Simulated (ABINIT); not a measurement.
# Beyond one shot: KF (Carobbiite), part 2 of 4

Wanted: G0W0 and self-consistent gaps of KF (Carobbiite), with the cost of the cycles.

ABINIT 10.8.3; LDA and many-body steps on it, plane waves. Known limits of the many-body steps: not at the basis limit; coarse k mesh.

So far. Step 4 (G0W0): The gap on the mesh goes from 5.82 eV to 10.02 eV, a correction of +4.20 eV. Step 5 (Self-consistent COHSEX, cycle 1): Against G0W0 in ABINIT (4×4×4 mesh, 29 bands, screening to 87.1 eV, Godby-Needs plasmon pole), the gap moves by +1.067 eV.

## (6) Screening, 4×4×4 mesh, 29 bands, screening to 87.1 eV

This step: RPA screening on LDA, plane waves, norm-conserving pseudopotentials.

Input file run.abi:

```
acell 3*1.0 Angstrom
rprim 
  -0.000000000000 2.671850000000 2.671850000000
  2.671850000000 -0.000000000000 2.671850000000
  2.671850000000 2.671850000000 0.000000000000
ntypat 2
znucl 19 9
natom 2
typat 1 2
xred 
  0.000000000000 0.000000000000 0.000000000000
  0.500000000000 0.500000000000 0.500000000000
pp_dirpath "pseudos"
pseudos "K.upf, F.upf"
ecut 36
ngkpt 4 4 4
nshiftk 1
shiftk 0 0 0
kptopt 1
chksymbreak 0
istwfk *1
occopt 1
irdwfk 1
optdriver 3
nband 29
ecuteps 3.2
inclvkb 2
awtr 1
symchi 1
gwcalctyp 27
nfreqre 1
nfreqim 0
mbpt_sciss 5.718 eV
nqptdm 1
qptdm 
  0 0 0
indata_prefix "in"
outdata_prefix "out"
tmpdata_prefix "tmp"
```

Started as:

```console
$ OMP_NUM_THREADS=1 mpirun -n 4 abinit run.abi > log
```

Log:

```text
.Version 10.8.3 of ABINIT. v10.8.2 released Aug 2026.

 Symmetries : space group Fm -3 m (#225); Bravais cF (face-center cubic)
[... echo of the input left out ...]
== DATASET  1 ==================================================================
-   mpi_nproc: 4, omp_nthreads: 1 (-1 if OMP is not activated)

--- !DatasetInfo
iteration_state: {dtset: 1, }
dimensions: {natom: 2, nkpt: 8, mband: 29, nsppol: 1, nspinor: 1, nspden: 1, mpw: 2685, }
cutoff_energies: {ecut:  36.0, pawecutdg:  -1.0, }
electrons: {nelect:   1.60000000E+01, charge:   0.00000000E+00, occopt:   1.00000000E+00, tsmear:   1.00000000E-02, }

 SCREENING: Calculation of the susceptibility and dielectric matrices

 Based on a program developped by R.W. Godby, V. Olevano, G. Onida, and L. Reining.
 Incorporated in ABINIT by V. Olevano, G.-M. Rignanese, and M. Torrent.
.Using double precision arithmetic ; gwpc =  8

[... cell and pseudopotentials left out ...]
--------------------------------------------------------------------------------

 ==== K-mesh for the wavefunctions ====
 Number of points in the irreducible wedge :     8
[... list of points left out ...]
 Together with 48 symmetry operations and time-reversal symmetry
 yields    64 points in the full Brillouin Zone.

 ==== Q-mesh for the screening function ====
 Number of points in the irreducible wedge :     8
[... list of points left out ...]
 Together with 48 symmetry operations and time-reversal symmetry
 yields    64 points in the full Brillouin Zone.

 setmesh: FFT mesh size selected  =    25x   25x   25
          total number of points  =        15625

 vcoul_init : cutoff-mode = AUXILIARY_FUNCTION
 q-points for optical limit:   1
     1)      0.000010    0.000020    0.000030

 Dielectric matrix will be calculated only for some
 selected q points provided by the user through the input variables
 nqptdm and qptdm

- screening: taking advantage of time-reversal symmetry
- Maximum band index for partially occupied states nbvw = 8
- Remaining bands to be divided among processors   nbcw = 21
- Number of bands treated by each node ~5

 rdqps: reading QP wavefunctions of the previous step
        looking for file in_QPS
 file not found, 1st iteration initialized with KS eigenelements

 screening : performing a first self-consistency
 update of the energies in W by a scissor operator
 applying a scissor operator of [eV] :   5.718

 Number of electrons calculated from density =   16.0000; Expected =   16.0000
 average of density, n =  0.062152
 r_s =    1.5661
 omega_plasma =   24.0483 [eV]

 calculating chi0 at frequencies [eV] :
  1    0.000000E+00    0.000000E+00

--------------------------------------------------------------------------------
  q-point number  1        q = ( 0.000000, 0.000000, 0.000000) [r.l.u.]
--------------------------------------------------------------------------------
[... chi0 elements left out ...]
 For q-point:  0.000010 0.000020 0.000030
  dielectric constant =   1.6824
  dielectric constant without local fields =   1.8067

  Average fulfillment of the sum rule on Im[epsilon] for q-point    1 :     38.98  [%]
[... wings left out ...]
== END DATASET(S) ==============================================================
================================================================================

 -outvars: echo values of variables after computation  --------
           etotal      0.0000000000E+00
            nband          29
             nkpt           8
          spgroup         225
 [... the other variables as echoed above ...]

 Calculation completed.
```

It took 2.6 s on 4 MPI ranks of Arm Neoverse V1, shared host; peak memory 0.12 GiB.

Numbers from this step:

| Property | Result |
| --- | --- |
| ε∞ with local fields, on this mesh, along the program's q direction | 1.682 |
| the same without local fields | 1.807 |
| plasma frequency | 24.05 eV |
| plane waves in the screening matrix | 65 |

This screening uses the functional's bands under a rigid shift, the mean opening of the cycle before.

## (7) Screening, 4×4×4 mesh, 29 bands, screening to 87.1 eV

This step: RPA screening on LDA from quasiparticle energies and orbitals, plane waves, norm-conserving pseudopotentials.

Changes to run.abi since step 6:

```diff
@@ -32,6 +32,12 @@
 nfreqim 0
-mbpt_sciss 5.718 eV
-nqptdm 1
+irdqps 1
+nqptdm 7
 qptdm 
-  0 0 0
+  0.2500000000 0.0000000000 0.0000000000
+  0.5000000000 0.0000000000 0.0000000000
+  0.2500000000 0.2500000000 0.0000000000
+  0.5000000000 0.2500000000 0.0000000000
+  -0.2500000000 0.2500000000 0.0000000000
+  0.5000000000 0.5000000000 0.0000000000
+  -0.2500000000 0.5000000000 0.2500000000
 indata_prefix "in"
```

Input file mrgscr.stdin:

```
2
merged
q0_SCR
out_SCR
1
```

Started as:

```console
$ OMP_NUM_THREADS=1 mpirun -n 4 abinit run.abi > log; mrgscr < mrgscr.stdin
```

Log:

```text
.Version 10.8.3 of ABINIT. v10.8.2 released Aug 2026.

 Symmetries : space group Fm -3 m (#225); Bravais cF (face-center cubic)
[... echo of the input left out ...]
== DATASET  1 ==================================================================
-   mpi_nproc: 4, omp_nthreads: 1 (-1 if OMP is not activated)

--- !DatasetInfo
iteration_state: {dtset: 1, }
dimensions: {natom: 2, nkpt: 8, mband: 29, nsppol: 1, nspinor: 1, nspden: 1, mpw: 2685, }
cutoff_energies: {ecut:  36.0, pawecutdg:  -1.0, }
[...]
q-point number  1        q = ( 0.250000, 0.000000, 0.000000) [r.l.u.]
--------------------------------------------------------------------------------
[... chi0 elements left out ...]
  Average fulfillment of the sum rule on Im[epsilon] for q-point    2 :     65.30  [%]

--------------------------------------------------------------------------------
  q-point number  2        q = ( 0.500000, 0.000000, 0.000000) [r.l.u.]
--------------------------------------------------------------------------------
[... chi0 elements left out ...]
  Average fulfillment of the sum rule on Im[epsilon] for q-point    3 :     55.20  [%]

 [... 5 further q-points ...]
```

It took 3.6 s on 4 MPI ranks; peak memory 0.44 GiB; 14 s of CPU time.

This step gave:

```
plasma frequency                    : 24.05 eV
plane waves in the screening matrix : 65
```

This screening reads the quasiparticle levels of the cycle before.

## (8) Self-consistent COHSEX, cycle 2

The corrected levels of the last cycle go back in.

This step: self-consistent COHSEX on LDA, plane waves, norm-conserving pseudopotentials.

Changes to run.abi since step 7:

```diff
@@ -23,14 +23,10 @@
 irdwfk 1
-optdriver 3
+optdriver 4
 nband 29
-ecuteps 3.2
-inclvkb 2
-awtr 1
-symchi 1
 gwcalctyp 27
-nfreqre 1
-nfreqim 0
-irdqps 1
-nqptdm 7
-qptdm 
+ecutsigx 36
+symsigma 0
+nkptgw 8
+kptgw 
+  0.0000000000 0.0000000000 0.0000000000
   0.2500000000 0.0000000000 0.0000000000
@@ -42,2 +38,15 @@
   -0.2500000000 0.5000000000 0.2500000000
+bdgw 
+  1 14
+  1 14
+  1 14
+  1 14
+  1 14
+  1 14
+  1 14
+  1 14
+ecuteps 3.2
+irdscr 1
+irdqps 1
+rhoqpmix 0.3
 indata_prefix "in"
```

Started as:

```console
$ OMP_NUM_THREADS=1 mpirun -n 4 abinit run.abi > log
```

Log:

```text
.Version 10.8.3 of ABINIT. v10.8.2 released Aug 2026.

 Symmetries : space group Fm -3 m (#225); Bravais cF (face-center cubic)
[... echo of the input left out ...]
== DATASET  1 ==================================================================
-   mpi_nproc: 4, omp_nthreads: 1 (-1 if OMP is not activated)

--- !DatasetInfo
iteration_state: {dtset: 1, }
dimensions: {natom: 2, nkpt: 8, mband: 29, nsppol: 1, nspinor: 1, nspden: 1, mpw: 2685, }
cutoff_energies: {ecut:  36.0, pawecutdg:  -1.0, }
[...]
.  kptgw no:  3; Maximum DeltaE = (  -1.020   0.000) for band index:  2
[...]
.  kptgw no:  7; Maximum DeltaE = (  -1.025   0.000) for band index:  2
.  kptgw no:  8; Maximum DeltaE = (  -1.024   0.000) for band index:  2

== END DATASET(S) ==============================================================
================================================================================

 -outvars: echo values of variables after computation  --------
           etotal      0.0000000000E+00
            nband          29
             nkpt           8
          spgroup         225
 [... the other variables as echoed above ...]

 Calculation completed.
```

Wall time 20 s (4 MPI ranks); peak memory 1 GiB.

This step gave:

* quasiparticle gap on the mesh: 12.39 eV
* gap of the density functional on the mesh: 5.822 eV
* k of the valence top: 0, 0, 0
* k of the conduction bottom: 0, 0, 0
* least direct quasiparticle gap on the computed points: 12.39 eV

Against the cycle before, the gap moves by +1.301 eV.

## (9) Screening, 4×4×4 mesh, 29 bands, screening to 87.1 eV

This step: RPA screening on LDA, plane waves, norm-conserving pseudopotentials.

Input file run.abi:

```
acell 3*1.0 Angstrom
rprim 
  -0.000000000000 2.671850000000 2.671850000000
  2.671850000000 -0.000000000000 2.671850000000
  2.671850000000 2.671850000000 0.000000000000
ntypat 2
znucl 19 9
natom 2
typat 1 2
xred 
  0.000000000000 0.000000000000 0.000000000000
  0.500000000000 0.500000000000 0.500000000000
pp_dirpath "pseudos"
pseudos "K.upf, F.upf"
ecut 36
ngkpt 4 4 4
nshiftk 1
shiftk 0 0 0
kptopt 1
chksymbreak 0
istwfk *1
occopt 1
irdwfk 1
optdriver 3
nband 29
ecuteps 3.2
inclvkb 2
awtr 1
symchi 1
gwcalctyp 27
nfreqre 1
nfreqim 0
mbpt_sciss 6.985 eV
nqptdm 1
qptdm 
  0 0 0
indata_prefix "in"
outdata_prefix "out"
tmpdata_prefix "tmp"
```

Log:

```text
.Version 10.8.3 of ABINIT. v10.8.2 released Aug 2026.

 Symmetries : space group Fm -3 m (#225); Bravais cF (face-center cubic)
[... echo of the input left out ...]
== DATASET  1 ==================================================================
-   mpi_nproc: 4, omp_nthreads: 1 (-1 if OMP is not activated)

--- !DatasetInfo
iteration_state: {dtset: 1, }
dimensions: {natom: 2, nkpt: 8, mband: 29, nsppol: 1, nspinor: 1, nspden: 1, mpw: 2685, }
cutoff_energies: {ecut:  36.0, pawecutdg:  -1.0, }
[...]
[... chi0 elements left out ...]
 For q-point:  0.000010 0.000020 0.000030
  dielectric constant =   1.6458
  dielectric constant without local fields =   1.7605

  Average fulfillment of the sum rule on Im[epsilon] for q-point    1 :     40.50  [%]
[... wings left out ...]
== END DATASET(S) ==============================================================
================================================================================

 -outvars: echo values of variables after computation  --------
           etotal      0.0000000000E+00
            nband          29
             nkpt           8
          spgroup         225
 [... the other variables as echoed above ...]

 Calculation completed.
```

The job ended after 2.6 s (4 MPI ranks; peak memory 0.12 GiB; 10 s of CPU time).

Numbers from this step:

```yaml
eps_infinity_with_local_fields_on_this_mesh_along_the_program_s_q_direction: 1.646
the_same_without_local_fields: 1.760
plasma_frequency: 24.05 eV
plane_waves_in_the_screening_matrix: 65
```

This screening uses the functional's bands under a rigid shift, the mean opening of the cycle before.

## (10) Screening, 4×4×4 mesh, 29 bands, screening to 87.1 eV

This step: RPA screening on LDA from quasiparticle energies and orbitals, plane waves, norm-conserving pseudopotentials.

Changes to run.abi since step 9:

```diff
@@ -32,6 +32,12 @@
 nfreqim 0
-mbpt_sciss 6.985 eV
-nqptdm 1
+irdqps 1
+nqptdm 7
 qptdm 
-  0 0 0
+  0.2500000000 0.0000000000 0.0000000000
+  0.5000000000 0.0000000000 0.0000000000
+  0.2500000000 0.2500000000 0.0000000000
+  0.5000000000 0.2500000000 0.0000000000
+  -0.2500000000 0.2500000000 0.0000000000
+  0.5000000000 0.5000000000 0.0000000000
+  -0.2500000000 0.5000000000 0.2500000000
 indata_prefix "in"
```

mrgscr.stdin is that of step 7.

Started as:

```console
$ OMP_NUM_THREADS=1 mpirun -n 4 abinit run.abi > log; mrgscr < mrgscr.stdin
```

Log:

```text
.Version 10.8.3 of ABINIT. v10.8.2 released Aug 2026.

 Symmetries : space group Fm -3 m (#225); Bravais cF (face-center cubic)
[... echo of the input left out ...]
== DATASET  1 ==================================================================
-   mpi_nproc: 4, omp_nthreads: 1 (-1 if OMP is not activated)

--- !DatasetInfo
iteration_state: {dtset: 1, }
dimensions: {natom: 2, nkpt: 8, mband: 29, nsppol: 1, nspinor: 1, nspden: 1, mpw: 2685, }
cutoff_energies: {ecut:  36.0, pawecutdg:  -1.0, }
[...]
q-point number  1        q = ( 0.250000, 0.000000, 0.000000) [r.l.u.]
--------------------------------------------------------------------------------
[... chi0 elements left out ...]
  Average fulfillment of the sum rule on Im[epsilon] for q-point    2 :     66.53  [%]

--------------------------------------------------------------------------------
  q-point number  2        q = ( 0.500000, 0.000000, 0.000000) [r.l.u.]
--------------------------------------------------------------------------------
[... chi0 elements left out ...]
  Average fulfillment of the sum rule on Im[epsilon] for q-point    3 :     56.10  [%]

 [... 5 further q-points ...]
```

Wall time 3.6 s (4 MPI ranks); peak memory 0.45 GiB.

This step gave:

```yaml
plasma_frequency: 24.05 eV
plane_waves_in_the_screening_matrix: 65
```

This screening reads the quasiparticle levels of the cycle before.

## (11) Self-consistent COHSEX, cycle 3

This step: self-consistent COHSEX on LDA, plane waves, norm-conserving pseudopotentials.

Changes to run.abi since step 10:

```diff
@@ -23,14 +23,10 @@
 irdwfk 1
-optdriver 3
+optdriver 4
 nband 29
-ecuteps 3.2
-inclvkb 2
-awtr 1
-symchi 1
 gwcalctyp 27
-nfreqre 1
-nfreqim 0
-irdqps 1
-nqptdm 7
-qptdm 
+ecutsigx 36
+symsigma 0
+nkptgw 8
+kptgw 
+  0.0000000000 0.0000000000 0.0000000000
   0.2500000000 0.0000000000 0.0000000000
@@ -42,2 +38,15 @@
   -0.2500000000 0.5000000000 0.2500000000
+bdgw 
+  1 14
+  1 14
+  1 14
+  1 14
+  1 14
+  1 14
+  1 14
+  1 14
+ecuteps 3.2
+irdscr 1
+irdqps 1
+rhoqpmix 0.3
 indata_prefix "in"
```

Started as:

```console
$ OMP_NUM_THREADS=1 mpirun -n 4 abinit run.abi > log
```

Log:

```text
.Version 10.8.3 of ABINIT. v10.8.2 released Aug 2026.

 Symmetries : space group Fm -3 m (#225); Bravais cF (face-center cubic)
[... echo of the input left out ...]
== DATASET  1 ==================================================================
-   mpi_nproc: 4, omp_nthreads: 1 (-1 if OMP is not activated)

--- !DatasetInfo
iteration_state: {dtset: 1, }
dimensions: {natom: 2, nkpt: 8, mband: 29, nsppol: 1, nspinor: 1, nspden: 1, mpw: 2685, }
cutoff_energies: {ecut:  36.0, pawecutdg:  -1.0, }
[...]
.  kptgw no:  3; Maximum DeltaE = (   0.140   0.000) for band index: 10
[...]
.  kptgw no:  7; Maximum DeltaE = (   0.149   0.000) for band index: 10
.  kptgw no:  8; Maximum DeltaE = (   0.151   0.000) for band index: 12

== END DATASET(S) ==============================================================
================================================================================

 -outvars: echo values of variables after computation  --------
           etotal      0.0000000000E+00
            nband          29
             nkpt           8
          spgroup         225
 [... the other variables as echoed above ...]

 Calculation completed.
```

Run time: 21 s. Hardware: 4 MPI ranks; peak memory 1 GiB; 83 s of CPU time.

This step gave:

```yaml
quasiparticle_gap_on_the_mesh: 12.55 eV
gap_of_the_density_functional_on_the_mesh: 5.822 eV
k_of_the_valence_top: 0, 0, 0
k_of_the_conduction_bottom: 0, 0, 0
least_direct_quasiparticle_gap_on_the_computed_points: 12.55 eV
```

Against the cycle before, the gap moves by +0.163 eV.

## (12) Screening, 4×4×4 mesh, 29 bands, screening to 87.1 eV

This step: RPA screening on LDA, plane waves, norm-conserving pseudopotentials.

Input file run.abi:

```
acell 3*1.0 Angstrom
rprim 
  -0.000000000000 2.671850000000 2.671850000000
  2.671850000000 -0.000000000000 2.671850000000
  2.671850000000 2.671850000000 0.000000000000
ntypat 2
znucl 19 9
natom 2
typat 1 2
xred 
  0.000000000000 0.000000000000 0.000000000000
  0.500000000000 0.500000000000 0.500000000000
pp_dirpath "pseudos"
pseudos "K.upf, F.upf"
ecut 36
ngkpt 4 4 4
nshiftk 1
shiftk 0 0 0
kptopt 1
chksymbreak 0
istwfk *1
occopt 1
irdwfk 1
optdriver 3
nband 29
ecuteps 3.2
inclvkb 2
awtr 1
symchi 1
gwcalctyp 27
nfreqre 1
nfreqim 0
mbpt_sciss 7.131 eV
nqptdm 1
qptdm 
  0 0 0
indata_prefix "in"
outdata_prefix "out"
tmpdata_prefix "tmp"
```

Log:

```text
.Version 10.8.3 of ABINIT. v10.8.2 released Aug 2026.

 Symmetries : space group Fm -3 m (#225); Bravais cF (face-center cubic)
[... echo of the input left out ...]
== DATASET  1 ==================================================================
-   mpi_nproc: 4, omp_nthreads: 1 (-1 if OMP is not activated)

--- !DatasetInfo
iteration_state: {dtset: 1, }
dimensions: {natom: 2, nkpt: 8, mband: 29, nsppol: 1, nspinor: 1, nspden: 1, mpw: 2685, }
cutoff_energies: {ecut:  36.0, pawecutdg:  -1.0, }
[...]
[... chi0 elements left out ...]
 For q-point:  0.000010 0.000020 0.000030
  dielectric constant =   1.6418
  dielectric constant without local fields =   1.7556

  Average fulfillment of the sum rule on Im[epsilon] for q-point    1 :     40.68  [%]
[... wings left out ...]
== END DATASET(S) ==============================================================
================================================================================

 -outvars: echo values of variables after computation  --------
           etotal      0.0000000000E+00
            nband          29
             nkpt           8
          spgroup         225
 [... the other variables as echoed above ...]

 Calculation completed.
```

It took 2.6 s on 4 MPI ranks; peak memory 0.11 GiB; 10 s of CPU time.

Numbers from this step:

```yaml
eps_infinity_with_local_fields_on_this_mesh_along_the_program_s_q_direction: 1.642
the_same_without_local_fields: 1.756
plasma_frequency: 24.05 eV
plane_waves_in_the_screening_matrix: 65
```

This screening uses the functional's bands under a rigid shift, the mean opening of the cycle before.

## (13) Screening, 4×4×4 mesh, 29 bands, screening to 87.1 eV

This step: RPA screening on LDA from quasiparticle energies and orbitals, plane waves, norm-conserving pseudopotentials.

Changes to run.abi since step 12:

```diff
@@ -32,6 +32,12 @@
 nfreqim 0
-mbpt_sciss 7.131 eV
-nqptdm 1
+irdqps 1
+nqptdm 7
 qptdm 
-  0 0 0
+  0.2500000000 0.0000000000 0.0000000000
+  0.5000000000 0.0000000000 0.0000000000
+  0.2500000000 0.2500000000 0.0000000000
+  0.5000000000 0.2500000000 0.0000000000
+  -0.2500000000 0.2500000000 0.0000000000
+  0.5000000000 0.5000000000 0.0000000000
+  -0.2500000000 0.5000000000 0.2500000000
 indata_prefix "in"
```

mrgscr.stdin is that of step 10.

Started as:

```console
$ OMP_NUM_THREADS=1 mpirun -n 4 abinit run.abi > log; mrgscr < mrgscr.stdin
```

Log:

```text
.Version 10.8.3 of ABINIT. v10.8.2 released Aug 2026.

 Symmetries : space group Fm -3 m (#225); Bravais cF (face-center cubic)
[... echo of the input left out ...]
== DATASET  1 ==================================================================
-   mpi_nproc: 4, omp_nthreads: 1 (-1 if OMP is not activated)

--- !DatasetInfo
iteration_state: {dtset: 1, }
dimensions: {natom: 2, nkpt: 8, mband: 29, nsppol: 1, nspinor: 1, nspden: 1, mpw: 2685, }
cutoff_energies: {ecut:  36.0, pawecutdg:  -1.0, }
[...]
q-point number  1        q = ( 0.250000, 0.000000, 0.000000) [r.l.u.]
--------------------------------------------------------------------------------
[... chi0 elements left out ...]
  Average fulfillment of the sum rule on Im[epsilon] for q-point    2 :     66.68  [%]

--------------------------------------------------------------------------------
  q-point number  2        q = ( 0.500000, 0.000000, 0.000000) [r.l.u.]
--------------------------------------------------------------------------------
[... chi0 elements left out ...]
  Average fulfillment of the sum rule on Im[epsilon] for q-point    3 :     56.22  [%]

 [... 5 further q-points ...]
```

Elapsed: 3.6 s, on 4 MPI ranks; peak memory 0.44 GiB; 14 s of CPU time.

Numbers from this step:

- plasma frequency: 24.05 eV
- plane waves in the screening matrix: 65

This screening reads the quasiparticle levels of the cycle before.

(Part 2 of 4 ends here.)

[Paths, hosts, dates, memory and timing lines, banners, echoed tables and standing remarks are left out of the program output.]

[Logs are printed without paths, hosts, clocks, repeated set-up lines and the standing remarks that a program may print on its own settings, such as how far it seeks lower states.]

[Runs of the session that timed out or met a known fault of the program may be left out.]

[Hosts, paths, dates, database ids (printed as entryN), source tags and the programs' standing remarks are cut or masked in the printed files.]

[G0W0 gaps are taken among the corrected bands and points alone; a level outside them can change the order at an edge.]

[Where the unnamed code stands beside ABINIT at settings called matched, ABINIT's density can come from a denser mesh and the files from another edition; pairs whose starting gaps differed by over 0.03 eV were left out, so agreement reads better than it is.]
